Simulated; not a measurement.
# MgO (001) on TiC(001): work function and capacitance, part 2 of 2

How does MgO (001) on TiC(001) act as a gate dielectric or work-function layer?

Plane-wave DFT, LDA, built-in PAW.

So far. Step 12 (Field on, atoms free, 12 atoms, units 2, field -0.1 V/Å): The dipole is -0.00385 e·Å.

**13. Film on the metal, relaxed, 14 atoms, units 3**

System of this step: 3 units of MgO (001) on TiC(001). The cell holds 14 atoms: 4 Ti, 4 C, 3 Mg and 3 O. Its edges and angles: a = 2.977 Å, b = 2.977 Å, c = 31.226 Å, α = 90.0°, β = 90.0°, γ = 90.0°. Regions: metal, 8 atoms (4 Ti and 4 C); film, 6 atoms (3 Mg and 3 O). Vacuum lies along c.

input.yaml

```yaml
crystal:
  lattice:
    - [2.97691955, 0.0, 0.0]
    - [0.0, 2.97691955, 0.0]
    - [0.0, 0.0, 31.2256870949]
  atoms:
    - { symbol: Ti, position: [0.5, 0.5, 0.2882242422] }
    - { symbol: C, position: [0.0, 0.0, 0.2882242422] }
    - { symbol: Ti, position: [0.0, 0.0, 0.3591347405] }
    - { symbol: C, position: [0.5, 0.5, 0.3591347405] }
    - { symbol: Ti, position: [0.5, 0.5, 0.4300452388] }
    - { symbol: C, position: [0.0, 0.0, 0.4300452388] }
    - { symbol: Ti, position: [0.0, 0.0, 0.5009557371] }
    - { symbol: C, position: [0.5, 0.5, 0.5009557371] }
    - { symbol: Mg, position: [0.5, 0.5, 0.5769508623] }
    - { symbol: O, position: [0.0, 0.0, 0.5769508623] }
    - { symbol: Mg, position: [0.0, 0.0, 0.64436331] }
    - { symbol: O, position: [0.5, 0.5, 0.64436331] }
    - { symbol: Mg, position: [0.5, 0.5, 0.7117757578] }
    - { symbol: O, position: [0.0, 0.0, 0.7117757578] }
kpoints:
  mp_grid: { grid: [12, 12, 1] }
hamiltonian:
  xc: lda
scf:
  occupations: { method: fermi_dirac, width: 0.1 }
  convergence: { dr2_threshold: 1.0e-09 }
efield:
  axis: 3
  dipole_correction: true
  ramp_position: 0.97
  ramp_width: 0.06
relax:
  f_tol: 0.005
  max_steps: 90
  constraints: [{ sites: [0, 1, 2, 3] }]
output:
  write_potential: true
  write_density: true
  volumetric_format: npy
```

Started as:

```console
$ dft run input.yaml --threads 8 --pin off --max-ram 12288MiB --backend cpu --events-out ev --progress --plain --runs-dir out
```

It took 36 s on 8 threads of Arm Neoverse V2, shared host; peak memory 1.3 GiB; 4.6 min of CPU time.

Step by step:

```tsv
step	energy less that of the first step (eV)	largest force component (eV/Å)
1	0.0000	0.5551
2	-0.1347	0.1942
3	-0.1822	0.1656
4	-0.1852	0.0616
5	-0.1857	0.0027
```

The run keeps the 8 symmetry operations that it works with, so distortions that break them were not tested.

The atoms that moved most (Å):

```tsv
atom	dx	dy	dz	length
Mg13	0.000	0.000	-0.412	0.412
O14	0.000	0.000	-0.371	0.371
O12	0.000	0.000	-0.357	0.357
Mg11	0.000	0.000	-0.350	0.350
Mg9	0.000	0.000	-0.317	0.317
O10	0.000	0.000	-0.315	0.315
Ti7	0.000	0.000	-0.165	0.165
C8	0.000	0.000	-0.151	0.151
```

The relaxation took 5 steps and lowered the energy by 0.19 eV; the largest force on the free atoms ends at 0.0027 eV/Å.

The work function is now 3.10 eV, -1.62 eV from the bare metal.

**14. Single point, 14 atoms, units 3, field 0.1 V/Å**

input.yaml

```yaml
crystal:
  lattice:
    - [2.97691955, 0.0, 0.0]
    - [0.0, 2.97691955, 0.0]
    - [0.0, 0.0, 31.2256870949]
  atoms:
    - { symbol: Ti, position: [0.5, 0.5, 0.2882242422] }
    - { symbol: C, position: [0.0, 0.0, 0.2882242422] }
    - { symbol: Ti, position: [0.0, 0.0, 0.3591347405] }
    - { symbol: C, position: [0.5, 0.5, 0.3591347405] }
    - { symbol: Ti, position: [0.5, 0.5, 0.4273499283] }
    - { symbol: C, position: [0.0, 0.0, 0.4274555692] }
    - { symbol: Ti, position: [0.0, 0.0, 0.4956738429] }
    - { symbol: C, position: [0.5, 0.5, 0.4961197688] }
    - { symbol: Mg, position: [0.5, 0.5, 0.5668102896] }
    - { symbol: O, position: [0.0, 0.0, 0.5668614905] }
    - { symbol: Mg, position: [0.0, 0.0, 0.6331652938] }
    - { symbol: O, position: [0.5, 0.5, 0.6329432151] }
    - { symbol: Mg, position: [0.5, 0.5, 0.6985776966] }
    - { symbol: O, position: [0.0, 0.0, 0.6999049172] }
kpoints:
  mp_grid: { grid: [12, 12, 1] }
hamiltonian:
  xc: lda
scf:
  occupations: { method: fermi_dirac, width: 0.1 }
  convergence: { dr2_threshold: 1.0e-10 }
efield:
  axis: 3
  dipole_correction: true
  ramp_position: 0.97
  ramp_width: 0.06
  amplitude: 0.1
output:
  write_potential: true
  write_density: true
  volumetric_format: npy
```

Wall time 16 s (8 threads); peak memory 1.4 GiB.

The dipole is 0.130 e·Å.

**15. Atoms held, 14 atoms, units 3, field -0.1 V/Å**

input.yaml, as its differences from that of step 14:

```diff
@@ -32,3 +32,3 @@
   ramp_width: 0.06
-  amplitude: 0.1
+  amplitude: -0.1
 output:
```

The job ended after 18 s (8 threads; peak memory 1.4 GiB).

The dipole is -0.00530 e·Å.

**16. Relaxing in the field, 14 atoms, units 3, field 0.1 V/Å**

input.yaml, as its differences from that of step 15:

```diff
@@ -32,3 +32,7 @@
   ramp_width: 0.06
-  amplitude: -0.1
+  amplitude: 0.1
+relax:
+  f_tol: 0.001
+  max_steps: 60
+  constraints: [{ sites: [0, 1, 2, 3] }]
 output:
```

Run time: 34 s. Hardware: 8 threads; peak memory 1.3 GiB; 4.4 min of CPU time.

The relaxation took 5 steps and lowered the energy by 3.3e-4 eV; the largest force on the free atoms ends at 8.7e-5 eV/Å.

The dipole is 0.137 e·Å.

**17. Field on, atoms free, 14 atoms, units 3, field -0.1 V/Å**

input.yaml, as its differences from that of step 16:

```diff
@@ -32,3 +32,3 @@
   ramp_width: 0.06
-  amplitude: 0.1
+  amplitude: -0.1
 relax:
```

Elapsed: 32 s, on 8 threads; peak memory 1.3 GiB.

The relaxation took 4 steps and lowered the energy by 3.3e-4 eV; the largest force on the free atoms ends at 9.3e-4 eV/Å.

The dipole is -0.0119 e·Å.

**18. Film on the metal, relaxed, 18 atoms, units 5**

System of this step: 5 units of MgO (001) on TiC(001). The cell holds 18 atoms: 4 Ti, 4 C, 5 Mg and 5 O. Its edges and angles: a = 2.977 Å, b = 2.977 Å, c = 35.436 Å, α = 90.0°, β = 90.0°, γ = 90.0°. Regions: metal, 8 atoms (4 Ti and 4 C); film, 10 atoms (5 Mg and 5 O). Vacuum lies along c.

input.yaml

```yaml
crystal:
  lattice:
    - [2.97691955, 0.0, 0.0]
    - [0.0, 2.97691955, 0.0]
    - [0.0, 0.0, 35.4356870949]
  atoms:
    - { symbol: Ti, position: [0.5, 0.5, 0.2539812471] }
    - { symbol: C, position: [0.0, 0.0, 0.2539812471] }
    - { symbol: Ti, position: [0.0, 0.0, 0.3164670972] }
    - { symbol: C, position: [0.5, 0.5, 0.3164670972] }
    - { symbol: Ti, position: [0.5, 0.5, 0.3789529473] }
    - { symbol: C, position: [0.0, 0.0, 0.3789529473] }
    - { symbol: Ti, position: [0.0, 0.0, 0.4414387974] }
    - { symbol: C, position: [0.5, 0.5, 0.4414387974] }
    - { symbol: Mg, position: [0.5, 0.5, 0.5084051862] }
    - { symbol: O, position: [0.0, 0.0, 0.5084051862] }
    - { symbol: Mg, position: [0.0, 0.0, 0.5678085779] }
    - { symbol: O, position: [0.5, 0.5, 0.5678085779] }
    - { symbol: Mg, position: [0.5, 0.5, 0.6272119695] }
    - { symbol: O, position: [0.0, 0.0, 0.6272119695] }
    - { symbol: Mg, position: [0.0, 0.0, 0.6866153612] }
    - { symbol: O, position: [0.5, 0.5, 0.6866153612] }
    - { symbol: Mg, position: [0.5, 0.5, 0.7460187529] }
    - { symbol: O, position: [0.0, 0.0, 0.7460187529] }
kpoints:
  mp_grid: { grid: [12, 12, 1] }
hamiltonian:
  xc: lda
scf:
  occupations: { method: fermi_dirac, width: 0.1 }
  convergence: { dr2_threshold: 1.0e-09 }
efield:
  axis: 3
  dipole_correction: true
  ramp_position: 0.97
  ramp_width: 0.06
relax:
  f_tol: 0.005
  max_steps: 90
  constraints: [{ sites: [0, 1, 2, 3] }]
output:
  write_potential: true
  write_density: true
  volumetric_format: npy
```

The job ended after 66 s (8 threads; peak memory 1.7 GiB).

The steps of the relaxation:

```tsv
step	energy less that of the first step (eV)	largest force component (eV/Å)
1	0.0000	0.5581
2	-0.1317	0.1890
3	-0.1901	0.1163
4	-0.1989	0.0569
5	-0.1992	0.0095
6	-0.1992	0.0002
```

Forces are held to the 8 operations that the run works with; a distortion that breaks them can't arise in this run.

The atoms that moved most (Å):

```tsv
atom	dx	dy	dz	length
Mg17	0.000	0.000	-0.494	0.494
O18	0.000	0.000	-0.453	0.453
O16	0.000	0.000	-0.439	0.439
Mg15	0.000	0.000	-0.431	0.431
Mg13	0.000	0.000	-0.396	0.396
O14	0.000	0.000	-0.395	0.395
Mg11	0.000	0.000	-0.355	0.355
O12	0.000	0.000	-0.355	0.355
```

Running mean over 2.214 and then 2.105 Å of the planar mean; the ramp of the sawtooth is left out. The electron's electrostatic potential energy less the Fermi level by z:

```tsv
z (Å)	electron's electrostatic potential energy less the Fermi level (eV)
4	4.37
5	4.36
6	4.19
7	2.32
8	-2.92
9	-7.49
10	-8.50
11	-8.73
12	-9.04
13	-9.04
14	-8.97
15	-8.81
16	-8.10
17	-7.36
18	-7.41
19	-7.52
20	-7.56
21	-7.55
22	-7.56
23	-7.55
24	-7.59
25	-7.53
26	-6.37
27	-2.24
28	1.86
29	3.02
30	3.09
31	3.09
32	3.09
```

The relaxation took 6 steps and lowered the energy by 0.20 eV; the largest force on the free atoms ends at 2.5e-4 eV/Å.

By hand: a sheet of dipoles makes a step −p/(ε₀A) in the electron's potential. With e/ε₀ = 180.95 V·Å, p = 0.06275 e·Å and A = 8.86 Å², that is −180.95 × (0.06275) / 8.86 = -1.281 eV, and the two vacuum levels of the run differ by -1.281 eV.

The work function is now 3.09 eV, -1.63 eV from the bare metal.

**19. Atoms held, 18 atoms, units 5, field 0.1 V/Å**

input.yaml

```yaml
crystal:
  lattice:
    - [2.97691955, 0.0, 0.0]
    - [0.0, 2.97691955, 0.0]
    - [0.0, 0.0, 35.4356870949]
  atoms:
    - { symbol: Ti, position: [0.5, 0.5, 0.2539812471] }
    - { symbol: C, position: [0.0, 0.0, 0.2539812471] }
    - { symbol: Ti, position: [0.0, 0.0, 0.3164670972] }
    - { symbol: C, position: [0.5, 0.5, 0.3164670972] }
    - { symbol: Ti, position: [0.5, 0.5, 0.3765700773] }
    - { symbol: C, position: [0.0, 0.0, 0.3766624847] }
    - { symbol: Ti, position: [0.0, 0.0, 0.4367656053] }
    - { symbol: C, position: [0.5, 0.5, 0.4371649133] }
    - { symbol: Mg, position: [0.5, 0.5, 0.4994527623] }
    - { symbol: O, position: [0.0, 0.0, 0.4994684143] }
    - { symbol: Mg, position: [0.0, 0.0, 0.5577834482] }
    - { symbol: O, position: [0.5, 0.5, 0.5577935728] }
    - { symbol: Mg, position: [0.5, 0.5, 0.6160454255] }
    - { symbol: O, position: [0.0, 0.0, 0.616078404] }
    - { symbol: Mg, position: [0.0, 0.0, 0.6744483379] }
    - { symbol: O, position: [0.5, 0.5, 0.6742387742] }
    - { symbol: Mg, position: [0.5, 0.5, 0.7320705706] }
    - { symbol: O, position: [0.0, 0.0, 0.7332436606] }
kpoints:
  mp_grid: { grid: [12, 12, 1] }
hamiltonian:
  xc: lda
scf:
  occupations: { method: fermi_dirac, width: 0.1 }
  convergence: { dr2_threshold: 1.0e-10 }
efield:
  axis: 3
  dipole_correction: true
  ramp_position: 0.97
  ramp_width: 0.06
  amplitude: 0.1
output:
  write_potential: true
  write_density: true
  volumetric_format: npy
```

Run time: 29 s. Hardware: 8 threads; peak memory 1.8 GiB.

The dipole is 0.144 e·Å.

**20. Atoms held, 18 atoms, units 5, field -0.1 V/Å**

input.yaml, as its differences from that of step 19:

```diff
@@ -36,3 +36,3 @@
   ramp_width: 0.06
-  amplitude: 0.1
+  amplitude: -0.1
 output:
```

It took 26 s on 8 threads; peak memory 1.8 GiB.

The dipole is -0.0189 e·Å.

**21. Relaxing in the field, 18 atoms, units 5, field 0.1 V/Å**

input.yaml, as its differences from that of step 20:

```diff
@@ -36,3 +36,7 @@
   ramp_width: 0.06
-  amplitude: -0.1
+  amplitude: 0.1
+relax:
+  f_tol: 0.001
+  max_steps: 60
+  constraints: [{ sites: [0, 1, 2, 3] }]
 output:
```

The job ended after 51 s (8 threads; peak memory 1.7 GiB; 6.6 min of CPU time).

The relaxation took 4 steps and lowered the energy by 5.4e-4 eV; the largest force on the free atoms ends at 4.3e-4 eV/Å.

The dipole is 0.155 e·Å.

**22. Field on, atoms free, 18 atoms, units 5, field -0.1 V/Å**

input.yaml, as its differences from that of step 21:

```diff
@@ -36,3 +36,3 @@
   ramp_width: 0.06
-  amplitude: 0.1
+  amplitude: -0.1
 relax:
```

Run time: 49 s. Hardware: 8 threads; peak memory 1.7 GiB.

The relaxation took 4 steps and lowered the energy by 5.4e-4 eV; the largest force on the free atoms ends at 8.4e-4 eV/Å.

The dipole is -0.0296 e·Å.

**23. Work function against thickness**

This step: plane-wave DFT, LDA, built-in PAW; work function against the film's thickness.

The runs are now put side by side.

The work function, upper face by units of the film:

```tsv
units of the film	work function, upper face (eV)
0.00	4.72
1.00	3.13
2.00	3.11
3.00	3.10
5.00	3.09
```

Table of dipole along the normal by units of the film:

```tsv
units of the film	dipole along the normal (e·Å)
0.00	-0.0205
1.00	0.0603
2.00	0.0616
3.00	0.0626
5.00	0.0628
```

**24. Varying the input**

This step: plane-wave DFT, LDA, built-in PAW.

System of this step: 1 unit of MgO (001) on TiC(001). The cell holds 10 atoms: 4 Ti, 4 C, 1 Mg and 1 O. Cell: a = 2.977 Å, b = 2.977 Å, c = 27.016 Å, α = 90.0°, β = 90.0°, γ = 90.0°. Regions: metal, 8 atoms (4 Ti and 4 C); film, 2 atoms (1 Mg and 1 O). Vacuum lies along c.

A run with a changed input: it repeats the earlier run at 0.1 V/Å, 1 unit with efield.dipole_correction from true to false.

input.yaml, the sections that differ from step 22:

```yaml
crystal:
  lattice:
    - [2.97691955, 0.0, 0.0]
    - [0.0, 2.97691955, 0.0]
    - [0.0, 0.0, 27.0156870949]
  atoms:
    - { symbol: Ti, position: [0.5, 0.5, 0.333139778] }
    - { symbol: C, position: [0.0, 0.0, 0.333139778] }
    - { symbol: Ti, position: [0.0, 0.0, 0.4151006411] }
    - { symbol: C, position: [0.5, 0.5, 0.4151006411] }
    - { symbol: Ti, position: [0.5, 0.5, 0.493916598] }
    - { symbol: C, position: [0.0, 0.0, 0.4940927165] }
    - { symbol: Ti, position: [0.0, 0.0, 0.573007651] }
    - { symbol: C, position: [0.5, 0.5, 0.5733781216] }
    - { symbol: Mg, position: [0.5, 0.5, 0.6543941462] }
    - { symbol: O, position: [0.0, 0.0, 0.6559651632] }
efield:
  axis: 3
  dipole_correction: false
  ramp_position: 0.97
  ramp_width: 0.06
  amplitude: 0.1
# kpoints, hamiltonian, scf, output: as in step 22
# relax: removed
```

The job ended after 5.8 s (8 threads; peak memory 1 GiB; 44 s of CPU time).

```tsv
quantity	this run	earlier run	difference
dipole along the normal (e·Å)	0.1947	0.1147	0.080
```

With the dipole correction off, the periodic images add a field of their own to the typed one.

It moves by +0.08 e·Å.

These numbers are not those of the isolated slab.

**25. The same run with other settings**

This step: plane-wave DFT, LDA, built-in PAW, but for the change named below.

Another changed input: it repeats the earlier run at 0.1 V/Å, 1 unit with hamiltonian.dispersion to d3bj, scf.occupations.width from 0.1 to 0.3 and magnetization to spin_polarized: true.

input.yaml, as its differences from that of step 24:

```diff
@@ -20,4 +20,5 @@
   xc: lda
+  dispersion: d3bj
 scf:
-  occupations: { method: fermi_dirac, width: 0.1 }
+  occupations: { method: fermi_dirac, width: 0.3 }
   convergence: { dr2_threshold: 1.0e-10 }
@@ -25,3 +26,3 @@
   axis: 3
-  dipole_correction: false
+  dipole_correction: true
   ramp_position: 0.97
@@ -33 +34,3 @@
   volumetric_format: npy
+magnetization:
+  spin_polarized: true
```

Wall time 9.6 s (8 threads); peak memory 1.3 GiB; 71 s of CPU time.

```tsv
quantity	this run	earlier run	difference
dipole along the normal (e·Å)	0.1156	0.1147	8.7e-4
```

It moves by +0.000872 e·Å.

The change shows in the results, which are not taken further.

**26. Summary of results**

```
work function of the strained metal : 4.72 eV
work function with 1 unit           : 3.13 eV
work function with 2 units          : 3.11 eV
work function with 3 units          : 3.10 eV
work function with 5 units          : 3.09 eV
```

**Reading.** The thickest film changes the work function by -1.63 eV, to 3.09 eV; no ε of the film was obtained. The change is set by the first layers and then levels off. A fall is what compression of the metal's electron tail, or electrons passing from film to metal, would give. In some field runs the program warns of electrons in the vacuum, so the response of those films is left out. Film thickness counts from the metal's top layer to the film's top atom, and the fit includes the thinnest film, which has no interior. The metal is strained by -2.8 % against its tabulated lattice to fit the film, and one registry was run.

[Logs are printed without paths, hosts, clocks, repeated set-up lines and the standing remarks that a program may print on its own settings, such as how far it seeks lower states.]

[Hosts, paths, dates, database ids (printed as entryN), source tags and the programs' standing remarks are cut or masked in the printed files.]

[Maps of the electrostatic potential energy from the program leave out the sawtooth potential of an applied field or a dipole correction, so their vacuum need not be flat; planar profiles and work functions include it.]
